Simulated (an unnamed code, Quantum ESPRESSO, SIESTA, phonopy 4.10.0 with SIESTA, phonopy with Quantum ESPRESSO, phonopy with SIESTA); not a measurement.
# SbH3 (Pm-3m): what a setting does to phonons from forces, part 2 of 2

Aim: how the phonons of SbH3 (Pm-3m) from displaced cells move with one setting.

Quantum ESPRESSO 7.5; DFT LDA, plane waves, GBRV ultrasoft pseudopotentials (first level; the others are named where they enter).

So far, highest optical zone-centre mode (no LO-TO term) (cm⁻¹): step 5 (from forces to phonons, Quantum ESPRESSO LDA (own cell)) 576; step 7 (force constants by phonopy, basis TZP) 584; step 10 (from forces to phonons, basis SZ) 574; step 13 (from forces to phonons, basis SZP) 456; step 16 (force constants by phonopy, basis DZ) 443.

The structure was built from a prototype and need not be the compound's stable phase.

## (18) Displaced cells, basis DZP

Strictly confined atomic orbitals (DZP) keep the basis small; forces then carry an error of the basis and a ripple from the real-space grid.

This step: DFT LDA, numerical atomic orbitals (DZP), PseudoDojo norm-conserving pseudopotentials converted to PSML (SIESTA 5.4.2).

The input, forces.py:

```python
import os
import numpy as np
from ase.io import read, write
from ase.units import Rydberg
from ase.calculators.siesta import Siesta
from ase.calculators.siesta.parameters import Species
from glob import glob

def calculator(label):
    return Siesta(label='siesta', directory=label, command='mpirun -n 4 siesta < PREFIX.fdf > PREFIX.out', xc='PW92', basis_set='DZP',
                  energy_shift=0.02 * Rydberg, mesh_cutoff=800 * Rydberg, spin='non-polarized', pseudo_path=os.path.abspath('pseudo'), symlink_pseudos=True,
                  species=[Species(symbol=e, basis_set='DZP', pseudopotential=e + '.psml') for e in ['Sb', 'H']],
                  fdf_arguments={'kgrid.MonkhorstPack': ['10 0 0 0.0', '0 10 0 0.0', '0 0 10 0.0'], 'SCF.DM.Tolerance': 1e-6, 'MaxSCFIterations': 200, 'SCF.MustConverge': True,
                                 'ElectronicTemperature': '0.1 eV', 'SCF.Mixer.Weight': 0.2, 'SCF.Mixer.History': 8, 'Diag.ParallelOverK': True,
                                 'Grid.CellSampling': ['0.5 0.5 0.0', '0.5 0.0 0.5', '0.0 0.5 0.5']})

forces = []
for name in sorted(glob('POSCAR-*')):
    atoms = read(name, format='vasp')
    atoms.calc = calculator(name.replace('POSCAR', 'disp'))
    forces.append(atoms.get_forces())
    print(name, 'energy', round(atoms.get_potential_energy(), 6), 'eV  largest force', round(float(abs(forces[-1]).max()), 5), 'eV/A', flush=True)
np.save('forces.npy', np.array(forces))
```

The input, POSCAR:

```
Sb H 
 1.0000000000000000
     3.9533672999999991    0.0000000000000000    0.0000000000000000
     0.0000000000000000    3.9533672999999991    0.0000000000000000
     0.0000000000000000    0.0000000000000000    3.9533672999999991
 Sb  H  
   1   3
Direct
  0.0000000000000000  0.0000000000000000  0.0000000000000000
  0.5000000000000000  0.0000000000000000  0.0000000000000000
  0.0000000000000000  0.5000000000000000  0.0000000000000000
  0.0000000000000000  0.0000000000000000  0.5000000000000000
```

The input, displace.py:

```python
import phonopy
from phonopy.interface.calculator import read_crystal_structure, write_supercells_with_displacements

cell, info = read_crystal_structure('POSCAR', interface_mode='vasp')
ph = phonopy.Phonopy(cell, supercell_matrix=[1, 1, 1], primitive_matrix='P')
ph.generate_displacements(distance=0.02)
write_supercells_with_displacements('vasp', ph.supercell, ph.supercells_with_displacements)
ph.save('phonopy_disp.yaml')
print(len(ph.supercells_with_displacements), 'displaced supercells of', len(ph.supercell), 'atoms')
```

Command:

```console
$ python displace.py
$ python forces.py
```

The largest force components lie between 0.12 and 0.17 eV/Å.

## (19) Force constants by phonopy, basis DZP

The input, phonons.py:

```python
import numpy as np
import phonopy

ph = phonopy.load('phonopy_disp.yaml', produce_fc=False, is_nac=False)
f = np.load('forces.npy')
ph.forces = f - f.mean(axis=1, keepdims=True)
ph.produce_force_constants()
ph.symmetrize_force_constants()
ph.run_qpoints([[0, 0, 0]])
print('THz', np.round(ph.qpoints.frequencies[0], 3))
ph.set_irreps([0, 0, 0], degeneracy_tolerance=0.05)
ph.show_irreps()
```

Command:

```console
$ python phonons.py
```

The highest optical mode goes from 576 cm⁻¹ in the first run to 613 cm⁻¹ in the same cell.

## (20) Side by side: Quantum ESPRESSO LDA GBRV ultrasoft 40 (own cell) and SIESTA LDA DZP

Numbers from this step:

| Quantity | Value |
| --- | --- |
| root-mean-square difference | 56.95 cm⁻¹ |
| largest difference | 84.21 cm⁻¹ |

Optical modes, paired by symmetry label. Frequencies side by side, by row:

```csv
q (reciprocal lattice),mode,Quantum ESPRESSO LDA GBRV ultrasoft 40 (own cell) (cm⁻¹),SIESTA LDA DZP (cm⁻¹)
0 0 0,1,-1338,-1422
0 0 0,2,-1338,-1422
0 0 0,3,-1338,-1422
0 0 0,7,556,591.5
0 0 0,8,556,591.5
0 0 0,9,556,591.5
0 0 0,10,576,613.1
0 0 0,11,576,613.1
0 0 0,12,576,613.1
```

The largest difference on the solved modes is 84.2 cm⁻¹, 6.3 % of the first level's largest frequency in size, on a mode that goes from 1338i to 1422i cm⁻¹.

## (21) The ladder

Results are set side by side.

Optical modes at the zone centre, no LO-TO term. Levels:

```csv
level,volume (Å³/atom),highest (cm⁻¹),median (cm⁻¹),lowest optical (cm⁻¹),imaginary modes
Quantum ESPRESSO LDA GBRV ultrasoft 40 (own cell),15.45,576,556,-1338,3
SIESTA LDA TZP,15.45,583.5,567.2,-1427,3
SIESTA LDA SZ,15.45,574.4,481.4,-965.3,3
SIESTA LDA SZP,15.45,455.8,392,-1166,3
SIESTA LDA DZ,15.45,442.7,335.1,-1324,3
SIESTA LDA DZP,15.45,613.1,591.5,-1422,3
```

The highest mode spans 442.7 to 613.1 cm⁻¹ over the rows.

## (22) Outcome

```
space group after relaxation                                                       : Pm-3m
highest and lowest optical mode, Quantum ESPRESSO LDA GBRV ultrasoft 40 (own cell) : 576 and -1338 cm⁻¹
highest and lowest optical mode, SIESTA LDA TZP                                    : 584 and -1427 cm⁻¹
highest and lowest optical mode, SIESTA LDA SZ                                     : 574 and -965 cm⁻¹
highest and lowest optical mode, SIESTA LDA SZP                                    : 456 and -1166 cm⁻¹
highest and lowest optical mode, SIESTA LDA DZ                                     : 443 and -1324 cm⁻¹
highest and lowest optical mode, SIESTA LDA DZP                                    : 613 and -1422 cm⁻¹
highest optical zone-centre mode (no LO-TO term) (first level)                     : 576.0 cm⁻¹
```

What this shows: No other member holds the modes within 13 cm⁻¹ of SIESTA LDA TZP; the nearest moves one by 29.5 cm⁻¹, so the series doesn't show convergence. Against the plane-wave reference SIESTA LDA TZP misses by 3.9 % of its largest frequency in size (root mean square), an offset that the series doesn't resolve (program, basis, potentials). With Quantum ESPRESSO LDA the optical modes of SbH3 at the zone centre run from 1338i to 576 cm⁻¹, so the structure is a saddle point at this level. Every level has imaginary modes at the zone centre, so this structure is a saddle point. All members share one cell. These are harmonic frequencies at zero temperature: anharmonic shifts and linewidths and thermal expansion are left out. Spin-orbit coupling is left out, which can matter for the heavy elements here. The functional closes or nearly closes the gap here, so the crystal was run with smearing as for a metal, whatever it is in nature. The unnamed code's run uses PAW files made for PBE under another functional. The structure is a hypothetical one, built on a prototype. The electrons are smeared by 0.1 eV in the forces, which acts like an electron temperature; in a metal or semimetal, modes can move by several per cent with it and with the k mesh.

[Host names and launcher messages were left out of these logs when they were recorded.]

[Logs are printed without paths, hosts, clocks, repeated set-up lines and the standing remarks that a program may print on its own settings, such as how far it seeks lower states.]

[Hosts, paths, dates, database ids (printed as entryN), source tags and the programs' standing remarks are cut or masked in the printed files.]
